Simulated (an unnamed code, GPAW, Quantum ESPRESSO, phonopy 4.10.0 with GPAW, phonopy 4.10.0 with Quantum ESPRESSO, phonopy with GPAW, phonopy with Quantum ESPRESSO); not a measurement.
**PtSe2 (P-6m2): what a setting does to phonons from forces**

Wanted: convergence of finite-displacement phonons of PtSe2 (P-6m2).

Calculated with Quantum ESPRESSO 7.5; DFT LDA, plane waves, GBRV ultrasoft pseudopotentials (first level).

**1. The starting structure**

The cell holds 3 atoms: 1 Pt and 2 Se. Cell: a = 3.650 Å, b = 3.650 Å, c = 20.000 Å, α = 90.0°, β = 90.0°, γ = 120.0°. Vacuum lies along c.

Coordinates:

```cif
data_structure
_symmetry_space_group_name_H-M 'P 1'
_symmetry_Int_Tables_number 1
_cell_length_a 3.6500
_cell_length_b 3.6500
_cell_length_c 20.0000
_cell_angle_alpha 90.000
_cell_angle_beta 90.000
_cell_angle_gamma 120.000
_cell_volume 230.75
loop_
_atom_site_label
_atom_site_type_symbol
_atom_site_fract_x
_atom_site_fract_y
_atom_site_fract_z
_atom_site_occupancy
Pt1 Pt 0.33333 0.66667 0.50000 1
Se2 Se 0.66667 0.33333 0.58325 1
Se3 Se 0.66667 0.33333 0.41675 1
```

**2. A probe with smearing**

A cheap run with smearing and empty bands tells whether the crystal has a gap, which sets the smearing width and the k meshes later on.

This step: DFT LDA, scalar-relativistic, plane waves, PAW; PAW set soft_1 (unnamed code).

Contents of input.yaml:

```yaml
crystal:
  lattice:
    - [3.65, 0.0, 0.0]
    - [-1.825, 3.16099, 0.0]
    - [0.0, 0.0, 20.0]
  atoms:
    - { symbol: Pt, position: [0.333333, 0.666667, 0.5] }
    - { symbol: Se, position: [0.666667, 0.333333, 0.58325] }
    - { symbol: Se, position: [0.666667, 0.333333, 0.41675] }
kpoints:
  mp_grid: { grid: [6, 6, 1] }
hamiltonian:
  xc: lda
  pseudopotentials: { kind: paw, paw: { folder: soft_1 }, xc_functional: pbe }
scf:
  occupations: { method: gaussian, width: 0.1 }
output:
  forces: true
  stress: true
  eigenvalues: true
```

The run is started by

```
dft run input.yaml --threads 4 --pin off --max-ram 9216MiB --backend cpu --events-out ev --progress --plain --runs-dir out
```

Numbers of over 12 decimals in the logs are rounded to 6 here.

Output:

```text
Warning: the atoms were moved onto the symmetric positions of the space group found under crystal.symmetry.tolerance 1.0e-5 (fractional; no operation is sought that the atoms, as they stand in a round, miss by more than twice it, and no atom is moved by as much as it), and the run uses the moved positions. Before a round's move an operation carried an atom to 4.87e-6 Å from where it should land, the largest such dist [...]
Engine: dft, aarch64-unknown-linux-gnu
Pseudopotentials: kind: paw
Pseudopotential: Pt, paw, valence charge 18, recommended cutoff 420 eV (normal), soft_1/Pt.paw
Pseudopotential: Se, paw, valence charge 16, recommended cutoff 420 eV (normal), soft_1/Se.paw
Functional definition: SPW92
  exchange = slater_x
  correlation = pw_c
Crystal: 3 atoms, lattice volume = 230.752 Å³
Basis set: ecut = 420 eV, 4411 PW (Γ)
[...]
E_smearing   = -0.018017  (= −TS)
  E_closure    = -0.000000  (closes the sum)
  Σ components = -23011.735832   (vs F -23011.735832, Δ=0.00e0)
--- Forces (eV/Å), atoms counted from 1 ---
  atom   1  Pt     0.00000000     0.00000000     0.00000000
  atom   2  Se    -0.00000000    -0.00000000    -2.27135331
  atom   3  Se    -0.00000000     0.00000000     2.27135331
  max |Σ_I F_I| component: 2.56e-16 eV/Å
--- Stress (GPa, compression-positive) ---
       -4.240442      -0.000000       0.000000
        0.000000      -4.240442      -0.000000
        0.000000      -0.000000      -5.249721
  P = ⅓ Tr σ = -4.5769 GPa (-45.769 kbar)
--- Band table (eV; the first three rows and the last of 7) ---
  k-point 0: bands = [... 21 lower, -3.0554, -2.4316, 0.0279, 0.0279, 0.1426, 0.1426, 1.9747, 4.0597, ... 1 higher]
  k-point 1: bands = [... 21 lower, -3.2420, -2.1747, -0.7766, -0.7458, -0.2950, 0.1649, 3.0362, 4.5591, ... 1 higher]
  k-point 2: bands = [... 21 lower, -3.4283, -2.8999, -1.4926, -1.1519, -0.3585, 0.3698, 2.9461, 4.7136, ... 1 higher]
  k-point 6: bands = [... 21 lower, -3.7858, -2.9705, -2.7211, -0.9724, -0.4741, 0.2923, 3.0769, 4.2968, ... 1 higher]
[key lines of the parts left out:]
SCF converged after 10 iterations
Free energy (F): -23011.735832 eV
Fermi energy:    -0.727089 eV
```

Run time: 1.4 s. Hardware: 4 threads of Arm Neoverse V2, shared host; peak memory 0.44 GiB; 4.3 s of CPU time.

Numbers from this step:

```
gap on the k-mesh : 0 eV
area per atom     : 3.846 Å²
```

No gap opens on this mesh, so smearing is kept.

**3. The level's own cell, Quantum ESPRESSO LDA**

A level has its own equilibrium cell, which is sought here; levels that aren't relaxed below take the first one's cell. Plane waves with GBRV ultrasoft potentials: the basis doesn't move with the atoms and converges with the cutoff.

This step: DFT LDA, plane waves, GBRV ultrasoft pseudopotentials (Quantum ESPRESSO 7.5).

Contents of relax.py:

```python
import os
import numpy as np
from ase.io import read, write
from ase.calculators.espresso import Espresso, EspressoProfile
from ase.constraints import FixSymmetry
from ase.optimize import BFGS
from ase.filters import FrechetCellFilter

def calculator(label):
    return Espresso(profile=EspressoProfile(command='mpirun -n 4 pw.x -nk 4', pseudo_dir=os.path.abspath('pseudo')), directory=label,
                    pseudopotentials={'Pt': 'Pt.upf', 'Se': 'Se.upf'}, kpts=(15, 15, 1),
                    input_data=dict(ecutwfc=54.0, ecutrho=324.0, occupations='smearing', smearing='fd', degauss=0.00735, conv_thr=1e-10,
                                    mixing_beta=0.7, electron_maxstep=200, tprnfor=True, tstress=True, disk_io='none'))

atoms = read('POSCAR')
atoms.set_constraint(FixSymmetry(atoms, symprec=1e-3))
atoms.calc = calculator('relax')
opt = BFGS(FrechetCellFilter(atoms, mask=[1, 1, 0, 0, 0, 1]), trajectory='relax.traj')
if not opt.run(fmax=0.002, steps=80):
    raise RuntimeError('relaxation not converged')
print('cell', atoms.cell.cellpar().round(4), 'volume per atom', round(atoms.get_volume() / len(atoms), 4))
```

Contents of POSCAR:

```
Pt Se
 1.0000000000000000
     3.6499999999999999    0.0000000000000000    0.0000000000000000
    -1.8250000000000000    3.1609900000000000    0.0000000000000000
     0.0000000000000000    0.0000000000000000   20.0000000000000000
 Pt  Se 
   1   2
Direct
  0.3333330000000000  0.6666670000000000  0.5000000000000000
  0.6666670000000000  0.3333330000000000  0.5832500000000000
  0.6666670000000000  0.3333330000000000  0.4167500000000001
```

The run is started by

```
python relax.py
```

Output:

```text
[banners, grids, parts of the stress and lines that vanish by symmetry left out]
[clock times left out]
Step          Energy          fmax
BFGS:    0    -4042.309693        2.232316
BFGS:    1    -4042.551682        1.918444
BFGS:    2    -4042.867048        1.372667
BFGS:    3    -4043.000876        0.411035
[...]
BFGS:   10    -4043.017468        0.004584
BFGS:   11    -4043.017456        0.000116
cell [  3.5259   3.5259  20.      90.      90.     120.    ] volume per atom 71.7771
```

The steps of the relaxation:

| step | energy less that of the first step (eV) | largest force (eV/Å) | volume (Å³) |
| --- | --- | --- | --- |
| 1 | 0.0000 | 2.2323 | 230.75 |
| 2 | -0.2420 | 1.9184 | 226.30 |
| 3 | -0.5574 | 1.2787 | 203.16 |
| 4 | -0.6912 | 0.4110 | 212.74 |
| 5 | -0.7015 | 0.1259 | 211.04 |
| 6 | -0.7022 | 0.0700 | 210.92 |
| 7 | -0.7031 | 0.0243 | 211.17 |
| 8 | -0.7052 | 0.0476 | 212.41 |
| 9 | -0.7070 | 0.0637 | 214.10 |
| 10 | -0.7077 | 0.0287 | 215.23 |
| 11 | -0.7078 | 0.0046 | 215.38 |
| 12 | -0.7078 | 0.0001 | 215.33 |

| cell as run | before | after | change |
| --- | --- | --- | --- |
| a (Å) | 3.650 | 3.526 | -3.4 % |
| b (Å) | 3.650 | 3.526 | -3.4 % |

The atoms that moved most (Å, along periodic axes as changes of fractional coordinates times the final cell, across vacuum about the mean position):

| atom | dx | dy | dz | length |
| --- | --- | --- | --- | --- |
| Se2 | 0.000 | 0.000 | -0.186 | 0.186 |
| Se3 | 0.000 | 0.000 | 0.186 | 0.186 |

Final coordinates:

```cif
data_structure
_symmetry_space_group_name_H-M 'P 1'
_symmetry_Int_Tables_number 1
_cell_length_a 3.5259
_cell_length_b 3.5259
_cell_length_c 20.0000
_cell_angle_alpha 90.000
_cell_angle_beta 90.000
_cell_angle_gamma 120.000
_cell_volume 215.33
loop_
_atom_site_label
_atom_site_type_symbol
_atom_site_fract_x
_atom_site_fract_y
_atom_site_fract_z
_atom_site_occupancy
Pt1 Pt 0.33333 0.66667 0.50000 1
Se2 Se 0.66667 0.33333 0.57393 1
Se3 Se 0.66667 0.33333 0.42607 1
```

Worked out from the results:

* area per atom: 3.589 Å²

The cutoff is raised for this step, since the stress converges more slowly than the forces and a low one would shrink the cell.

**4. Displaced cells, Quantum ESPRESSO LDA (own cell)**

At the zone centre all cells move alike, so single atoms of the unit cell are moved, by 0.02 Å along the few directions that symmetry leaves unlike. A plane-wave run of another program serves as the yardstick of the series.

Contents of forces.py:

```python
import os
import numpy as np
from ase.io import read, write
from ase.calculators.espresso import Espresso, EspressoProfile
from glob import glob

def calculator(label):
    return Espresso(profile=EspressoProfile(command='mpirun -n 4 pw.x -nk 4', pseudo_dir=os.path.abspath('pseudo')), directory=label,
                    pseudopotentials={'Pt': 'Pt.upf', 'Se': 'Se.upf'}, kpts=(15, 15, 1),
                    input_data=dict(ecutwfc=40.0, ecutrho=240.0, occupations='smearing', smearing='fd', degauss=0.00735, conv_thr=1e-10,
                                    mixing_beta=0.7, electron_maxstep=200, tprnfor=True, tstress=False, disk_io='none'))

forces = []
for name in sorted(glob('POSCAR-*')):
    atoms = read(name, format='vasp')
    atoms.calc = calculator(name.replace('POSCAR', 'disp'))
    forces.append(atoms.get_forces())
    print(name, 'energy', round(atoms.get_potential_energy(), 6), 'eV  largest force', round(float(abs(forces[-1]).max()), 5), 'eV/A', flush=True)
np.save('forces.npy', np.array(forces))
```

Contents of POSCAR:

```
Pt Se
 1.0000000000000000
     3.5259269188869085    0.0000000000000000    0.0000000000000000
    -1.7629634844434541    3.0535422692097001    0.0000000000000000
     0.0000000000000000    0.0000000000000000   20.0000000000000000
 Pt  Se 
   1   2
Direct
  0.3333333333333334  0.6666666666666666  0.5000000000000000
  0.6666666666666666  0.3333333333333334  0.5739306000000000
  0.6666666666666666  0.3333333333333334  0.4260694000000000
```

Contents of displace.py:

```python
import phonopy
from phonopy.interface.calculator import read_crystal_structure, write_supercells_with_displacements

cell, info = read_crystal_structure('POSCAR', interface_mode='vasp')
ph = phonopy.Phonopy(cell, supercell_matrix=[1, 1, 1], primitive_matrix='P')
ph.generate_displacements(distance=0.02, is_diagonal=False)
write_supercells_with_displacements('vasp', ph.supercell, ph.supercells_with_displacements)
ph.save('phonopy_disp.yaml')
print(len(ph.supercells_with_displacements), 'displaced supercells of', len(ph.supercell), 'atoms')
```

The run is started by

```
python displace.py
python forces.py
```

Output:

```text
POSCAR-001 energy -4042.993734 eV  largest force 0.1156 eV/A
POSCAR-002 energy -4042.993645 eV  largest force 0.12445 eV/A
POSCAR-003 energy -4042.994248 eV  largest force 0.06553 eV/A
POSCAR-004 energy -4042.99344 eV  largest force 0.14843 eV/A
POSCAR-005 energy -4042.993299 eV  largest force 0.16029 eV/A
```

The largest force components lie between 0.066 and 0.16 eV/Å. The forces are taken at 40 Ry, well under the cutoff of the relaxation, so they carry a larger basis error.

**5. Force constants by phonopy, Quantum ESPRESSO LDA (own cell)**

Forces over shifts give the constants, symmetry fills in the rest, and the drift of the forces is removed so that the acoustic modes vanish at Γ.

Contents of phonons.py:

```python
import numpy as np
import phonopy

ph = phonopy.load('phonopy_disp.yaml', produce_fc=False, is_nac=False)
f = np.load('forces.npy')
ph.forces = f - f.mean(axis=1, keepdims=True)
ph.produce_force_constants()
ph.symmetrize_force_constants()
ph.run_qpoints([[0, 0, 0]])
print('THz', np.round(ph.qpoints.frequencies[0], 3))
ph.set_irreps([0, 0, 0], degeneracy_tolerance=0.05)
ph.show_irreps()
```

The run is started by

```
python phonons.py
```

Output:

```text
THz [-0.     0.     0.     3.37   3.37   4.022  4.022  4.171  6.18 ]

-------------------------------
  Irreducible representations
-------------------------------
q-point: [0. 0. 0.]
Point group: -6m2
Point group at q-point: -6m2

Original rotation matrices:

     1         2         3         4         5         6
 --------  --------  --------  --------  --------  --------
  1  0  0  -1  1  0   0 -1  0   1  0  0  -1  1  0   0 -1  0
  0  1  0  -1  0  0   1 -1  0   0  1  0  -1  0  0   1 -1  0
  0  0  1   0  0 -1   0  0  1   0  0 -1   0  0  1   0  0 -1

     7         8         9        10        11        12
 --------  --------  --------  --------  --------  --------
  0 -1  0   1  0  0  -1  1  0   0 -1  0   1  0  0  -1  1  0
 -1  0  0   1 -1  0   0  1  0  -1  0  0   1 -1  0   0  1  0
  0  0 -1   0  0  1   0  0 -1   0  0  1   0  0 -1   0  0  1

Transformation matrix:

 1.000  0.000  0.000
 0.000  1.000  0.000
 0.000  0.000  1.000

Rotation matrices after transformation matrix:

     E        S3        C3        sgh       C3        S3
 --------  --------  --------  --------  --------  --------
  1  0  0  -1  1  0   0 -1  0   1  0  0  -1  1  0   0 -1  0
  0  1  0  -1  0  0   1 -1  0   0  1  0  -1  0  0   1 -1  0
  0  0  1   0  0 -1   0  0  1   0  0 -1   0  0  1   0  0 -1

    C'2       sgv       C'2       sgv       C'2       sgv
 --------  --------  --------  --------  --------  --------
  0 -1  0   1  0  0  -1  1  0   0 -1  0   1  0  0  -1  1  0
 -1  0  0   1 -1  0   0  1  0  -1  0  0   1 -1  0   0  1  0
  0  0 -1   0  0  1   0  0 -1   0  0  1   0  0 -1   0  0  1

Character table:

  1 (  -0.000): Not found. Try adjusting tolerance value in IRREPS.
    ( 3,   0.0) ( 2, 180.0) ( 0,   0.0) ( 1,   0.0) ( 0,   0.0) ( 2, 180.0)
    ( 1, 180.0) ( 1,   0.0) ( 1, 180.0) ( 1,   0.0) ( 1, 180.0) ( 1,   0.0)

  4 (   3.370): E''
    ( 2,   0.0) ( 1,   0.0) ( 1, 180.0) ( 2, 180.0) ( 1, 180.0) ( 1,   0.0)
    ( 0,   0.0) ( 0,   0.0) ( 0,   0.0) ( 0,   0.0) ( 0,   0.0) ( 0,   0.0)

  6 (   4.022): E'
    ( 2,   0.0) ( 1, 180.0) ( 1, 180.0) ( 2,   0.0) ( 1, 180.0) ( 1, 180.0)
    ( 0,   0.0) ( 0,   0.0) ( 0,   0.0) ( 0,   0.0) ( 0,   0.0) ( 0,   0.0)

  8 (   4.171): A2''
    ( 1,   0.0) ( 1, 180.0) ( 1,   0.0) ( 1, 180.0) ( 1,   0.0) ( 1, 180.0)
    ( 1, 180.0) ( 1,   0.0) ( 1, 180.0) ( 1,   0.0) ( 1, 180.0) ( 1,   0.0)

  9 (   6.180): A1'
    ( 1,   0.0) ( 1,   0.0) ( 1,   0.0) ( 1,   0.0) ( 1,   0.0) ( 1,   0.0)
    ( 1,   0.0) ( 1,   0.0) ( 1,   0.0) ( 1,   0.0) ( 1,   0.0) ( 1,   0.0)
```

Numbers from this step:

```
highest optical zone-centre mode (no LO-TO term) : 206.2 cm⁻¹
lowest optical zone-centre mode                  : 112.4 cm⁻¹
```

No LO-TO term; unit eigenvectors of the mass-weighted matrix. The modes at Γ (shares of kinetic energy by element, %):

| mode | frequency (cm⁻¹) | Pt % | Se % |
| --- | --- | --- | --- |
| 1 | 0.0 | 55 | 45 |
| 2 | 0.0 | 55 | 45 |
| 3 | 0.0 | 55 | 45 |
| 4 | 112.4 | 0 | 100 |
| 5 | 112.4 | 0 | 100 |
| 6 | 134.2 | 45 | 55 |
| 7 | 134.2 | 45 | 55 |
| 8 | 139.1 | 45 | 55 |
| 9 | 206.2 | 0 | 100 |

Displacements in mode 5 (112.4 cm⁻¹), the largest set to 1:
```
Pt1  0.00  0.00  0.00
Se2  0.27  1.00  0.00
Se3 -0.27 -1.00  0.00
```

Displacements in mode 8 (139.1 cm⁻¹), the largest set to 1:
```
Pt1  0.00  0.00  0.81
Se2  0.00  0.00 -1.00
Se3  0.00  0.00 -1.00
```

The lowest optical mode at Γ lies at 112 cm⁻¹.

**6. Displaced cells, cutoff 800 eV**

The cutoff sets the plane-wave basis or, with atomic orbitals, the real-space grid on which the energy ripples as atoms move; second derivatives magnify both errors, so it is scanned. Plane waves don't move with the atoms and converge with the cutoff; the PAW setups add fixed atomic parts.

This step: DFT LDA, scalar-relativistic, plane waves, GPAW PAW setups (GPAW 26.7.0).

Contents of forces.py:

```python
import os
import numpy as np
from ase.io import read, write
from gpaw import GPAW, PW, FermiDirac
from glob import glob
from ase.parallel import parprint, world

def calculator(label):
    return GPAW(mode=PW(800), xc='LDA', kpts={'size': (15, 15, 1), 'gamma': True}, occupations=FermiDirac(0.1),
                convergence={'forces': 1e-4, 'density': 1e-7}, maxiter=200, txt=label + '.txt')

forces = []
for name in sorted(glob('POSCAR-*')):
    atoms = read(name, format='vasp')
    atoms.calc = calculator(name.replace('POSCAR', 'disp'))
    forces.append(atoms.get_forces())
    parprint(name, 'energy', round(atoms.get_potential_energy(), 6), 'eV  largest force', round(float(abs(forces[-1]).max()), 5), 'eV/A', flush=True)
if world.rank == 0:
    np.save('forces.npy', np.array(forces))
```

POSCAR is that of step 4.

displace.py is that of step 4.

The run is started by

```
python displace.py
mpirun -n 4 gpaw python forces.py
```

Output:

```text
POSCAR-001 energy -15.831198 eV  largest force 0.11208 eV/A
POSCAR-002 energy -15.831056 eV  largest force 0.11981 eV/A
POSCAR-003 energy -15.831716 eV  largest force 0.06401 eV/A
POSCAR-004 energy -15.830456 eV  largest force 0.14404 eV/A
```

The run was cut off at its time limit.

The time allotted to this level ran out, so this level gives no phonons.

**7. Forces on displaced atoms, cutoff 200 eV**

Edit forces.py of step 6 so:

```diff
@@ -8,3 +8,3 @@
 def calculator(label):
-    return GPAW(mode=PW(800), xc='LDA', kpts={'size': (15, 15, 1), 'gamma': True}, occupations=FermiDirac(0.1),
+    return GPAW(mode=PW(200), xc='LDA', kpts={'size': (15, 15, 1), 'gamma': True}, occupations=FermiDirac(0.1),
                 convergence={'forces': 1e-4, 'density': 1e-7}, maxiter=200, txt=label + '.txt')
```

POSCAR is that of step 6.

displace.py is that of step 6.

Output:

```text
POSCAR-001 energy -14.513071 eV  largest force 0.1065 eV/A
POSCAR-002 energy -14.512905 eV  largest force 0.1161 eV/A
POSCAR-003 energy -14.513551 eV  largest force 0.0616 eV/A
POSCAR-004 energy -14.512867 eV  largest force 0.11573 eV/A
POSCAR-005 energy -14.512383 eV  largest force 0.18837 eV/A
```

The largest force components lie between 0.062 and 0.19 eV/Å.

**8. Force constants by phonopy, cutoff 200 eV**

phonons.py is that of step 5.

The run is started by

```
python phonons.py
```

Output:

```text
THz [-0.    -0.     0.     3.292  3.292  3.86   3.86   4.024  6.178]

-------------------------------
  Irreducible representations
-------------------------------
q-point: [0. 0. 0.]
Point group: -6m2
Point group at q-point: -6m2

Original rotation matrices:

     1         2         3         4         5         6
 --------  --------  --------  --------  --------  --------
  1  0  0  -1  1  0   0 -1  0   1  0  0  -1  1  0   0 -1  0
  0  1  0  -1  0  0   1 -1  0   0  1  0  -1  0  0   1 -1  0
  0  0  1   0  0 -1   0  0  1   0  0 -1   0  0  1   0  0 -1

     7         8         9        10        11        12
 --------  --------  --------  --------  --------  --------
[...]
Transformation matrix:

 1.000  0.000  0.000
 0.000  1.000  0.000
 0.000  0.000  1.000

Rotation matrices after transformation matrix:

     E        S3        C3        sgh       C3        S3
 --------  --------  --------  --------  --------  --------
[...]
C'2       sgv       C'2       sgv       C'2       sgv
 --------  --------  --------  --------  --------  --------
[...]
-1  0  0   1 -1  0   0  1  0  -1  0  0   1 -1  0   0  1  0
  0  0 -1   0  0  1   0  0 -1   0  0  1   0  0 -1   0  0  1

Character table:

  1 (  -0.000): Not found. Try adjusting tolerance value in IRREPS.
    ( 3,   0.0) ( 2, 180.0) ( 0,   0.0) ( 1,   0.0) ( 0,   0.0) ( 2, 180.0)
    ( 1, 180.0) ( 1,   0.0) ( 1, 180.0) ( 1,   0.0) ( 1, 180.0) ( 1,   0.0)

  4 (   3.292): E''
    ( 2,   0.0) ( 1,   0.0) ( 1, 180.0) ( 2, 180.0) ( 1, 180.0) ( 1,   0.0)
[...]
6 (   3.860): E'
[...]
8 (   4.024): A2''
[...]
9 (   6.178): A1'
    ( 1,   0.0) ( 1,   0.0) ( 1,   0.0) ( 1,   0.0) ( 1,   0.0) ( 1,   0.0)
    ( 1,   0.0) ( 1,   0.0) ( 1,   0.0) ( 1,   0.0) ( 1,   0.0) ( 1,   0.0)
```

The highest optical mode goes from 206.2 cm⁻¹ in the first run to 206.1 cm⁻¹ in the same cell.

**9. Side by side: Quantum ESPRESSO LDA GBRV ultrasoft 40 (own cell) and GPAW LDA 200**

Modes are matched by rank at each shared wavevector, so modes of unlike symmetry can be paired where their order differs.

Numbers from this step:

```yaml
root_mean_square_difference: 3.99 cm⁻¹
largest_difference: 5.39 cm⁻¹
```

Mode numbers are those of the first run; the acoustic modes at Γ are left out. Frequencies side by side, by row:

| q (reciprocal lattice) | mode | Quantum ESPRESSO LDA GBRV ultrasoft 40 (own cell) (cm⁻¹) | GPAW LDA 200 (cm⁻¹) |
| --- | --- | --- | --- |
| 0 0 0 | 4 | 112.4 | 109.8 |
| 0 0 0 | 5 | 112.4 | 109.8 |
| 0 0 0 | 6 | 134.2 | 128.8 |
| 0 0 0 | 7 | 134.2 | 128.8 |
| 0 0 0 | 8 | 139.1 | 134.2 |
| 0 0 0 | 9 | 206.2 | 206.1 |

The largest difference on the solved modes is 5.4 cm⁻¹, 2.6 % of the first level's highest frequency, between 134 and 129 cm⁻¹ as paired by rank.

(Continued in part 2 of 2.)

[Host names and launcher messages were left out of these logs when they were recorded.]

[Logs are printed without paths, hosts, clocks, repeated set-up lines and the standing remarks that a program may print on its own settings, such as how far it seeks lower states.]

[Hosts, paths, dates, database ids (printed as entryN), source tags and the programs' standing remarks are cut or masked in the printed files.]
